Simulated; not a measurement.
## ScB (built on the sites of a database entry of LaIn): phonon inputs changed

Wanted: the effect of changed and faulty phonon settings on ScB (built on the sites of a database entry of LaIn).

Program: an electronic-structure code. Level of theory: DFT PBEsol, scalar-relativistic, plane waves, PAW. Results are calculated unless marked as measured.

The structure was built from a prototype and need not be the compound's stable phase.

## (1) Set-up

It takes space group Pm-3m (No. 221, cubic). The conventional cell has a = 2.934 Å, b = 2.934 Å, c = 2.934 Å, α = 90.00°, β = 90.00°, γ = 90.00°. Sc has 8 B at 2.54 Å nearest. Nearest to B lie 8 Sc at 2.54 Å. Farther neighbours are not listed.

## (2) Linear response at the zone centre

The cell comes from relaxations at this level that are not shown. The zone centre comes first: it holds the modes that light can see, as far as symmetry allows. No field response is asked, since the mesh shows no gap.

Contents of input.yaml:

```yaml
crystal:
  lattice:
    - [2.9344102487, 0.0, 0.0]
    - [0.0, 2.9344102487, 0.0]
    - [0.0, 0.0, 2.9344102487]
  atoms:
    - { symbol: Sc, position: [0.5, 0.5, 0.5] }
    - { symbol: B, position: [0.0, 0.0, 0.0] }
kpoints:
  mp_grid: { grid: [12, 12, 12] }
hamiltonian:
  xc: pbesol
scf:
  occupations: { method: methfessel_paxton, width: 0.15 }
output:
  eigenvalues: true
phonons:
  method: dfpt
```

Run with:

```console
$ dft run input.yaml --threads 4 --pin off --max-ram 7168MiB --backend cpu --events-out ev --progress --plain --runs-dir out
```

Numbers of over 12 decimals in the logs are rounded to 6 here.

The program printed:

```text
Engine: dft, aarch64-unknown-linux-gnu
Pseudopotentials: kind: paw
Pseudopotential: Sc, paw, valence charge 11, recommended cutoff 420 eV (normal), Sc.paw
Pseudopotential: B, paw, valence charge 3, recommended cutoff 420 eV (normal), B.paw
Functional definition: PBEsol
  exchange = pbesol_x
  correlation = pbesol_c
Crystal: 2 atoms, lattice volume = 25.268 Å³
Basis set: ecut = 420 eV, 485 PW (Γ), exchange–correlation on 40×40×40 points (8 copies of the dense FFT grid, shifted against one another)
Bands: 11, of which v1, the nominal top of the filled ones, is band 7 counted from 1 (6 counted from 0)
Symmetry: 48 space group operations
k-points: 196 of 1728 (irreducible under 8 space group operations, time reversal used)
Non-local potential: Sc, projectors of the file, l = 0: 3, l = 1: 2, l = 2: 3, l = 3: 1
Non-local potential: B, projectors of the file, l = 0: 2, l = 1: 2, l = 2: 1
PAW form: soft (Blöchl's): semilocal exchange-correlation on the pseudo side does not see the compensation charge
PAW frozen core: Sc, regenerated for the run's functional, and the local potential with it (the file was generated under x = pbe(κ = 0.804, μ = 0.219515), c = pbe(β = 0.066725))
PAW frozen core: B, regenerated for the run's functional, and the local potential with it (the file was generated under x = pbe(κ = 0.804, μ = 0.219515), c = pbe(β = 0.066725))
PAW one-centre angular grid: Sc, 590 points (default); XC on 64 Gauss nodes
PAW one-centre angular grid: B, 110 points (default); XC on 64 Gauss nodes
Initial density: superposition of atomic densities (neutral atoms: chi_scale 0, normalization atom), corrected by the library's trained network
Initial wavefunctions: pseudopotential atomic-orbital guess
Functional: x = pbesol(κ = 0.804, μ = 0.123457), c = pbesol(β = 0.046)
SCF iter   1: F=—  HF=-2264.117174 eV  |F-HF|=—  |Δ(HF+E_count)|=         —  Δρ=1.22e-2  dr2=6.86e-2  ethr=1.77e-3  ⟨swp⟩=3.9  Hψ=10571  notcnv=0
preconditioner: auto → none  [metal: Δε(μ)=0.073 eV  Ē_g=6.296 eV  σ=0.150 eV  W_gap=0.40  n_scr=6 (ndim 8)  ℏωp=18.1 eV  f_vac=0.000  D(μ)=0.50/eV (n_scr^D=0)  sad-step TF]
SCF iter   2: F=—  HF=-2264.107788 eV  |F-HF|=—  |Δ(HF+E_count)|=   9.39e-3  S|Δr|=    0.00e0  Δρ=7.94e-3  dr2=3.01e-2  ethr=4.90e-4  ⟨swp⟩=1.0  Hψ=3724  notcnv=0
SCF iter   3: F=—  HF=-2264.100507 eV  |F-HF|=—  |Δ(HF+E_count)|=   7.28e-3  S|Δr|=    0.00e0  Δρ=5.76e-4  dr2=2.53e-5  ethr=2.15e-4  ⟨swp⟩=2.0  Hψ=2919  notcnv=0
SCF iter   4: F=—  HF=-2264.100506 eV  |F-HF|=—  |Δ(HF+E_count)|=   1.69e-6  S|Δr|=    0.00e0  Δρ=1.05e-4  dr2=1.45e-6  ethr=1.80e-7  ⟨swp⟩=2.2  Hψ=3452  notcnv=0
SCF iter   5: F=—  HF=-2264.100505 eV  |F-HF|=—  |Δ(HF+E_count)|=   1.20e-6  S|Δr|=    0.00e0  Δρ=1.29e-5  dr2=4.63e-8  ethr=1.03e-8  ⟨swp⟩=2.1  Hψ=3383  notcnv=0
SCF iter   6: F=—  HF=-2264.100505 eV  |F-HF|=—  |Δ(HF+E_count)|=   7.57e-9  S|Δr|=    0.00e0  Δρ=1.11e-6  dr2=6.48e-11  ethr=3.30e-10  ⟨swp⟩=2.0  Hψ=2674  notcnv=0
SCF iter   7: F=-2264.100505 eV  HF=-2264.100505 eV  |F-HF|=4.55e-13  |Δ(HF+E_count)|=  7.05e-11  S|Δr|=    0.00e0  Δρ=5.72e-8  dr2=1.09e-12  ethr=1.00e-12  ⟨swp⟩=4.9  Hψ=7393  notcnv=0
the search or the solves at the SCF's close seem to have found levels that the self-consistency loop had missed (the run counts 2). By its estimate they hold under 1e-12 electrons; where the run keeps them, the occupations were computed again with them
SCF 1 converged in 7 iterations: F = -2264.100505 eV  dr2 = 1.09e-12
  greatest PAW one-centre occupation: 0.998 electrons in one spin orbital (limit 2), on the Sc atom at site 0 (counted from 0), in its partial waves of l = 0
DFPT response loops at Γ: preconditioner auto → Kerker (q_TF=auto, 2.473 Å⁻¹) (partly filled bands, converged f_vac=0.000); β = 1.00, the filter's whole step (`scf.mixing.beta` (0.50) is not read by the response loops under this deck's `scf.mixing.preconditioner`; to damp them name `kerker` or `kerker_dos`, under which they read `scf.mixing.beta`, and type it under 1.00, their step now; both keys bind the ground state too); Broyden in place of MSR1
SCF converged after 7 iterations
Stability not checked: this state was not tested for a lower state beside it, because cold or Methfessel-Paxton smearing, or corrected tetrahedra, fill the levels in a way that the test cannot read (fill_not_monotonic; see scf.lower_state_search)
Free energy (F): -2264.100505 eV
Harris-Foulkes:  -2264.100505 eV  (|F-HF|=4.55e-13)
Internal energy: -2264.099862 eV  (E = F + TS)
E sigma→0 (E₀):  -2264.100344 eV
Entropy (-TS):   -0.000643 eV (-0.321 meV/atom)
Fermi energy:    12.227878 eV
--- Per-component energies (eV) ---
  E_band       = -112.986621
  E_kinetic    = 308.280224
  E_local      = -749.697185  (includes V_loc(G=0)·N_el)
  E_nonlocal   = 96.185235
  E_hartree    = 259.195503
  E_xc         = -135.804577
  E_vxc        = -167.378051  (∫ρ·V_xc dr)
  E_paw        = -1007.538763  (= ΣΔE_a)
  E_vpaw       = -118.767843  (= ΣTr[D̂ρ^β])
  E_aug_tail   = 0.000007  (compensation charges beyond the density's cutoff)
  E_ewald      = -1034.864041
  E_core_change = 0.143736  (= ΣΔE_core)
  E_smearing   = -0.000643  (= −TS)
  E_closure    = 0.000000  (closes the sum)
  Σ components = -2264.100505   (vs F -2264.100505, Δ=0.00e0)
--- Band table (eV; the first three rows and the last of 196) ---
  k-point 0: bands = [... 3 lower, -14.9499, 2.4497, 11.6965, 11.6965, 15.0853, 15.0853, 15.0853, 16.4936]
  k-point 1: bands = [... 3 lower, -14.9456, 2.5764, 11.5550, 11.7513, 14.7199, 14.7199, 15.0492, 16.5097]
  k-point 2: bands = [... 3 lower, -14.9338, 2.9453, 11.0291, 11.9066, 14.0936, 14.0936, 15.1777, 16.5539]
  k-point 195: bands = [... 3 lower, -15.3872, 8.4248, 8.4248, 8.4248, 9.9353, 17.8500, 17.8500, 19.4980]
--- Phonons (Γ-DFPT): 2 representative perturbations + reference, on 196 of 1728 k-points (Σ response iterations 6) ---
  k mesh reduced under 8 symmetry operations, with k and −k counted as one. Each operation leaves every solved perturbation unchanged. A smaller set is not used because it would not reduce the number of displacements times k-points to solve
  ASR residual: 1.495e-5 → 0.000e0 eV/Å²; symmetrization residual: 3.143e-8 eV/Å²
  ASR residual per site (eV/Å²): 3.26e-6 1.50e-5
  Γ frequencies (cm⁻¹): 0.00 0.00 0.00 349.39 349.39 349.39
  non-analytic LO–TO correction: not included (Born effective charges unavailable; polar crystals: no LO–TO splitting at Γ)
```

Wall time 3.1 s (4 threads of Arm Neoverse V2, shared host); peak memory 0.47 GiB; 11 s of CPU time.

The column dr2 measures how far the density is from self-consistency, as an energy; F and HF (Harris–Foulkes) agree once it is small.

Numbers from this step:

```yaml
volume_per_atom: 12.63 Å³
gap_on_the_k_mesh: 0 eV
sum_rule_residual_before_enforcement: 1.50e-5 eV/Å²
point_group: m-3m
highest_optical_mode_at_the_zone_centre_no_lo_to_term: 349.4 cm⁻¹
lowest_optical_zone_centre_mode: 349.4 cm⁻¹
```

Patterns of degenerate modes are one choice out of their space. The modes at Γ (shares of kinetic energy by element, %):

```csv
mode,frequency (cm⁻¹),symmetry,Sc %,B %
1,0.0,acoustic,81,19
2,0.0,acoustic,81,19
3,0.0,acoustic,81,19
4,349.4,T1u,19,81
5,349.4,T1u,19,81
6,349.4,T1u,19,81
```

Displacements in mode 6 (349.4 cm⁻¹), the largest set to 1:
```
Sc1  0.00  0.00 -0.24
B2   0.00  0.00  1.00
```

Before it was imposed, the acoustic sum rule was missed by 1.5e-5 eV/Å². Small misses are needed for a sound result but don't prove that mesh and cutoff are converged. The lowest optical mode is real, 349 cm⁻¹.

## (3) Phonons on a q mesh

Stability and thermal properties need the whole zone. Linear response on a 4×4×4 q mesh gives force constants as far as a supercell of that size would.

input.yaml: that of step 2 with these lines changed.

```diff
@@ -18 +18,8 @@
   method: dfpt
+  qmesh: [4, 4, 4]
+  temperatures: { t_max: 1000, t_step: 50 }
+  qpath:
+    path:
+      - [[0.0, 0.0, 0.0], [0.0, 0.5, 0.0], [0.5, 0.5, 0.0], [0.0, 0.0, 0.0], [0.5, 0.5, 0.5], [0.0, 0.5, 0.0]]
+      - [[0.5, 0.5, 0.5], [0.5, 0.5, 0.0]]
+    npoints: 10
```

The program printed:

```text
[...]
Crystal: 2 atoms, lattice volume = 25.268 Å³
Basis set: ecut = 420 eV, 485 PW (Γ), exchange–correlation on 40×40×40 points (8 copies of the dense FFT grid, shifted against one another)
Bands: 11, of which v1, the nominal top of the filled ones, is band 7 counted from 1 (6 counted from 0)
Symmetry: 48 space group operations
k-points: 84 of 1728
[...]
SCF iter   1: F=—  HF=-2264.117174 eV  |F-HF|=—  |Δ(HF+E_count)|=         —  Δρ=1.22e-2  dr2=6.86e-2  ethr=1.77e-3  ⟨swp⟩=3.9  Hψ=4521  notcnv=0
[...]
SCF iter   7: F=-2264.100505 eV  HF=-2264.100505 eV  |F-HF|=4.55e-13  |Δ(HF+E_count)|=  6.28e-11  S|Δr|=    0.00e0  Δρ=5.95e-8  dr2=1.13e-12  ethr=1.00e-12  ⟨swp⟩=4.9  Hψ=3188  notcnv=0
[...]
SCF 1 converged in 7 iterations: F = -2264.100505 eV  dr2 = 1.13e-12
[...]
iter 1 solved again at ethr=1.77e-8 eV; its pass at ethr=3.10e-3 eV (dr2=2.48e-6 eV) is discarded
SCF iter   1: F=—  HF=-2264.100508 eV  |F-HF|=—  |Δ(HF+E_count)|=         —  Δρ=3.81e-7  dr2=1.55e-11  ethr=1.77e-8  ⟨swp⟩=2.9  Hψ=6810  notcnv=0
eigensolver tolerance schedule: the retry pair's looser diagonalisation over-reported the residual by 160148.88 of it (diagonalisation noise at 10.58 of the residual, at the tolerance the schedule requests for it); recorded, not acted on — ethr = c·dr2/N_el stays at c = 1.0e-1
[...]
SCF iter   2: F=—  HF=-2264.100505 eV  |F-HF|=—  |Δ(HF+E_count)|=   3.05e-6  S|Δr|=    0.00e0  Δρ=2.69e-7  dr2=8.34e-12  ethr=1.00e-12  ⟨swp⟩=1.4  Hψ=2931  notcnv=0
SCF iter   3: F=-2264.100505 eV  HF=-2264.100505 eV  |F-HF|=1.82e-12  |Δ(HF+E_count)|=  4.09e-12  S|Δr|=    0.00e0  Δρ=1.55e-7  dr2=2.47e-12  ethr=1.00e-12  ⟨swp⟩=1.0  Hψ=2184  notcnv=0
SCF 2 converged in 3 iterations: F = -2264.100505 eV  dr2 = 2.47e-12
phonons: the bands overlap, so this run is a metal and interpolates without the dipole-dipole term. If the crystal is really an insulator or semiconductor, its LO-TO splitting is missing
NSCF: frozen V_eff on 84 k-points
[...]
DFPT response loops at q = (0, 0, 0) (fractional): preconditioner auto → Kerker (q_TF=auto, 2.473 Å⁻¹) (partly filled bands, converged f_vac=0.000); β = 1.00, the filter's whole step (`scf.mixing.beta` (0.50) is not read by the response loops under this deck's `scf.mixing.preconditioner`; to damp them name `kerker` or `kerker_dos`, under which they read `scf.mixing.beta`, and type it under 1.00, their step now; both keys bind the ground state too); Broyden in place of MSR1
[...]
SCF converged after 7 iterations
[...]
Free energy (F): -2264.100505 eV
[...]
Internal energy: -2264.099862 eV  (E = F + TS)
E sigma→0 (E₀):  -2264.100344 eV
Entropy (-TS):   -0.000643 eV (-0.321 meV/atom)
Fermi energy:    12.227879 eV
[...]
--- Band table (eV; the first three rows and the last of 84) ---
  k-point 0: bands = [... 3 lower, -14.9499, 2.4497, 11.6965, 11.6965, 15.0853, 15.0853, 15.0853, 16.4936]
  k-point 1: bands = [... 3 lower, -14.9456, 2.5764, 11.5550, 11.7513, 14.7199, 14.7199, 15.0492, 16.5097]
  k-point 2: bands = [... 3 lower, -14.9338, 2.9453, 11.0291, 11.9066, 14.0936, 14.0936, 15.1777, 16.5539]
  k-point 83: bands = [... 3 lower, -15.3872, 8.4248, 8.4248, 8.4248, 9.9353, 17.8500, 17.8500, 19.4980]
--- Phonons (Γ-DFPT): 2 representative perturbations + reference (Σ response iterations 6) ---
  ASR residual: 1.618e-5 → 0.000e0 eV/Å²; symmetrization residual: 3.760e-7 eV/Å²
  ASR residual per site (eV/Å²): 1.99e-6 1.62e-5
  Γ frequencies (cm⁻¹): 0.00 0.00 0.00 349.39 349.39 349.39
--- Phonons (arbitrary-q DFPT): 10 irreducible q on the 4×4×4 mesh ---
  q = [0.0000, 0.0000, 0.0000] (star 1, of the zone-centre solve; hermiticity 1.92e-7, symmetrization 1.24e-12): -0.00 -0.00 0.00 349.39 349.39 349.39
  q = [0.0000, 0.0000, 0.2500] (star 6, 4 solved perturbations in 1848 linear systems a pass and spin channel, the states on 588 of 1728 k-point pairs; hermiticity 7.55e-8, symmetrization 1.20e-13): 126.00 126.00 200.09 341.71 341.71 418.64
[...]
q = [0.0000, 0.2500, -0.5000] (star 12, 6 solved perturbations on 588 of 1728 k-point pairs; hermiticity 4.80e-8, symmetrization 1.69e-8): 125.55 163.15 225.79 358.09 454.82 481.37
[...]
sum rule: each row above includes the acoustic sum rule's correction from the zone centre's row sums; it moved no ω² by more than (0.64 cm⁻¹)²
  mesh force constants: q→R imaginary residual 3.49e-18; ASR residual 1.618e-5 → 0.000e0 eV/Å²; symmetrization residual 5.329e-15 eV/Å²
  interpolated dispersion: 62 rows × 6 modes
  density of states and harmonic sums: on the 24×24×24 q-mesh, interpolated from the force constants of a 4×4×4 supercell (no non-analytic term)
  largest difference from the sums on the solved wave vectors: F 9.70e-3 eV, S 1.37e-5 and C_V 4.02e-6 eV/K
  zero-point energy: 0.111906 eV/cell   skipped modes (ω ≤ 0): 3   left out of the sums: 3.62e-5 of the cell's modes: C_V's classical limit lies that fraction below 3 k_B per atom; for a crystal, a wire or a layer, F and S can be off by more, and a phonons.interpolated_qmesh denser along its periods is the remedy for the sampling
```

The job ended after 81 s (4 threads; peak memory 0.99 GiB; 5.2 min of CPU time).

This step gave:

* sum-rule residual before enforcement: 1.62e-5 eV/Å²
* lowest frequency on the path: 0 cm⁻¹
* highest frequency on the path or at a solved wavevector: 515.7 cm⁻¹
* mean frequency: 300.9 cm⁻¹
* Debye temperature (second moment): 614 K
* logarithmic mean frequency: 264.7 cm⁻¹
* lowest mode on the q mesh (acoustic modes at Γ apart): 80.15 cm⁻¹
* zero-point energy per atom: 55.95 meV
* heat capacity at 300 K: 20.60 J/(mol atoms K)
* vibrational entropy at 300 K: 21.37 J/(mol atoms K)

Frequencies (cm⁻¹) solved at each irreducible wavevector; negative means imaginary. Frequencies by wavevector, by row:

```csv
q in reciprocal lattice units,star,mode 1,mode 2,mode 3,mode 4,mode 5,mode 6
0 0 0,1,0,0,0,349.4,349.4,349.4
0 0 0.25,6,126,126,200.1,341.7,341.7,418.6
0 0 -0.5,3,169,169,339.9,341.1,341.1,444
0 0.25 0.25,12,90.5,131,253.8,349.3,420.6,435.8
0 0.25 -0.5,12,125.5,163.2,225.8,358.1,454.8,481.4
0 -0.5 -0.5,3,80.2,138,138,382.2,515.7,515.7
0.25 0.25 0.25,8,167.8,167.8,201.9,407.1,407.1,471.7
0.25 0.25 -0.5,12,100.1,242.1,242.1,347.5,483,495.1
0.25 -0.5 -0.5,6,222.3,222.3,230.9,414.2,498.2,498.2
-0.5 -0.5 -0.5,1,303.3,303.3,303.3,481,481,481
```

Symmetry leaves 10 wavevectors to solve. The lowest mode among them, the acoustic zeros apart, lies at q = (0, -0.5, -0.5) and is real, 80.2 cm⁻¹.

## (4) Test: field response on

The change under test: field response on. The response to a static field needs a gap. Against the base run the input also has no q mesh and a cap on SCF iterations.

input.yaml, the sections that differ from step 3:

```yaml
scf:
  occupations: { method: methfessel_paxton, width: 0.15 }
  max_iter: 60
phonons:
  method: dfpt
  dielectric: true
  rigid_motions: translations
# crystal, kpoints, hamiltonian, output: as in step 3
```

The program printed:

```text
Engine: dft, aarch64-unknown-linux-gnu
Pseudopotentials: kind: paw
Pseudopotential: Sc, paw, valence charge 11, recommended cutoff 420 eV (normal), Sc.paw
Pseudopotential: B, paw, valence charge 3, recommended cutoff 420 eV (normal), B.paw
Functional definition: PBEsol
  exchange = pbesol_x
  correlation = pbesol_c
Crystal: 2 atoms, lattice volume = 25.268 Å³
Basis set: ecut = 420 eV, 485 PW (Γ), exchange–correlation on 40×40×40 points (8 copies of the dense FFT grid, shifted against one another)
Bands: 11, of which v1, the nominal top of the filled ones, is band 7 counted from 1 (6 counted from 0)
Symmetry: 48 space group operations
k-points: 196 of 1728 (irreducible under 8 space group operations, time reversal used)
Non-local potential: Sc, projectors of the file, l = 0: 3, l = 1: 2, l = 2: 3, l = 3: 1
Non-local potential: B, projectors of the file, l = 0: 2, l = 1: 2, l = 2: 1
PAW form: soft (Blöchl's): semilocal exchange-correlation on the pseudo side does not see the compensation charge
PAW frozen core: Sc, regenerated for the run's functional, and the local potential with it (the file was generated under x = pbe(κ = 0.804, μ = 0.219515), c = pbe(β = 0.066725))
PAW frozen core: B, regenerated for the run's functional, and the local potential with it (the file was generated under x = pbe(κ = 0.804, μ = 0.219515), c = pbe(β = 0.066725))
PAW one-centre angular grid: Sc, 590 points (default); XC on 64 Gauss nodes
PAW one-centre angular grid: B, 110 points (default); XC on 64 Gauss nodes
Initial density: superposition of atomic densities (neutral atoms: chi_scale 0, normalization atom), corrected by the library's trained network
Initial wavefunctions: pseudopotential atomic-orbital guess
Functional: x = pbesol(κ = 0.804, μ = 0.123457), c = pbesol(β = 0.046)
SCF iter   1: F=—  HF=-2264.117174 eV  |F-HF|=—  |Δ(HF+E_count)|=         —  Δρ=1.22e-2  dr2=6.86e-2  ethr=1.77e-3  ⟨swp⟩=3.9  Hψ=10571  notcnv=0
preconditioner: auto → none  [metal: Δε(μ)=0.073 eV  Ē_g=6.296 eV  σ=0.150 eV  W_gap=0.40  n_scr=6 (ndim 8)  ℏωp=18.1 eV  f_vac=0.000  D(μ)=0.50/eV (n_scr^D=0)  sad-step TF]
SCF iter   2: F=—  HF=-2264.107788 eV  |F-HF|=—  |Δ(HF+E_count)|=   9.39e-3  S|Δr|=    0.00e0  Δρ=7.94e-3  dr2=3.01e-2  ethr=4.90e-4  ⟨swp⟩=1.0  Hψ=3724  notcnv=0
SCF iter   3: F=—  HF=-2264.100507 eV  |F-HF|=—  |Δ(HF+E_count)|=   7.28e-3  S|Δr|=    0.00e0  Δρ=5.76e-4  dr2=2.53e-5  ethr=2.15e-4  ⟨swp⟩=2.0  Hψ=2919  notcnv=0
SCF iter   4: F=—  HF=-2264.100506 eV  |F-HF|=—  |Δ(HF+E_count)|=   1.69e-6  S|Δr|=    0.00e0  Δρ=1.05e-4  dr2=1.45e-6  ethr=1.80e-7  ⟨swp⟩=2.2  Hψ=3452  notcnv=0
SCF iter   5: F=—  HF=-2264.100505 eV  |F-HF|=—  |Δ(HF+E_count)|=   1.20e-6  S|Δr|=    0.00e0  Δρ=1.29e-5  dr2=4.63e-8  ethr=1.03e-8  ⟨swp⟩=2.1  Hψ=3383  notcnv=0
SCF iter   6: F=-2264.100505 eV  HF=-2264.100505 eV  |F-HF|=6.91e-11  |Δ(HF+E_count)|=   7.57e-9  S|Δr|=    0.00e0  Δρ=1.09e-6  dr2=6.34e-11  ethr=1.00e-12  ⟨swp⟩=4.6  Hψ=9958  notcnv=0
the search or the solves at the SCF's close seem to have found levels that the self-consistency loop had missed (the run counts 2). By its estimate they hold under 1e-12 electrons; where the run keeps them, the occupations were computed again with them
SCF 1 converged in 6 iterations: F = -2264.100505 eV  dr2 = 6.34e-11
[...]
Step failed. What follows is not a result of the run: it is the report of the last solve that finished, which converged after 6 SCF iterations.
Free energy (F): -2264.100505 eV
Harris-Foulkes:  -2264.100505 eV  (|F-HF|=6.91e-11)
Internal energy: -2264.099862 eV  (E = F + TS)
E sigma→0 (E₀):  -2264.100344 eV
Entropy (-TS):   -0.000643 eV (-0.321 meV/atom)
Fermi energy:    12.227879 eV
--- Per-component energies (eV) ---
  E_band       = -112.986603
  E_kinetic    = 308.280223
  E_local      = -749.697158  (includes V_loc(G=0)·N_el)
  E_nonlocal   = 96.185229
  E_hartree    = 259.195481
  E_xc         = -135.804578
  E_vxc        = -167.378052  (∫ρ·V_xc dr)
  E_paw        = -1007.538761  (= ΣΔE_a)
  E_vpaw       = -118.767869  (= ΣTr[D̂ρ^β])
  E_aug_tail   = 0.000007  (compensation charges beyond the density's cutoff)
  E_ewald      = -1034.864041
  E_core_change = 0.143736  (= ΣΔE_core)
  E_smearing   = -0.000643  (= −TS)
  E_closure    = -0.000000  (closes the sum)
  Σ components = -2264.100505   (vs F -2264.100505, Δ=0.00e0)
--- Band table (eV; the first three rows and the last of 196) ---
  k-point 0: bands = [... 3 lower, -14.9499, 2.4497, 11.6965, 11.6965, 15.0853, 15.0853, 15.0853, 16.4936]
  k-point 1: bands = [... 3 lower, -14.9456, 2.5764, 11.5550, 11.7513, 14.7199, 14.7199, 15.0492, 16.5097]
  k-point 2: bands = [... 3 lower, -14.9338, 2.9453, 11.0291, 11.9066, 14.0936, 14.0936, 15.1777, 16.5539]
  k-point 195: bands = [... 3 lower, -15.3872, 8.4248, 8.4248, 8.4248, 9.9353, 17.8500, 17.8500, 19.4980]
End of that report.
Error: Γ-DFPT ε∞ and Z* are undefined for a ground state with partly filled bands, as here, since free carriers in a crystal screen a static homogeneous field. In a gapped crystal the cause is smearing tails, as with the default Fermi–Dirac width of 0.1 eV at gaps under some 2 eV. If the crystal has a gap, set `scf.occupations.method: fixed`, or, in a phonon run without `phonons.dynamical_quadrupoles`, leave `phonons [...]
```

Run time: 0.92 s. Hardware: 4 threads; peak memory 0.34 GiB.

The run ended with an error after its SCF cycle had converged; no result of it is taken.

The fault put into the input: a field response asked of a metal.

[end of part 1 of 2]

[Logs are printed without paths, hosts, clocks, repeated set-up lines and the standing remarks that a program may print on its own settings, such as how far it seeks lower states.]

[Hosts, paths, dates, database ids (printed as entryN), source tags and the programs' standing remarks are cut or masked in the printed files.]
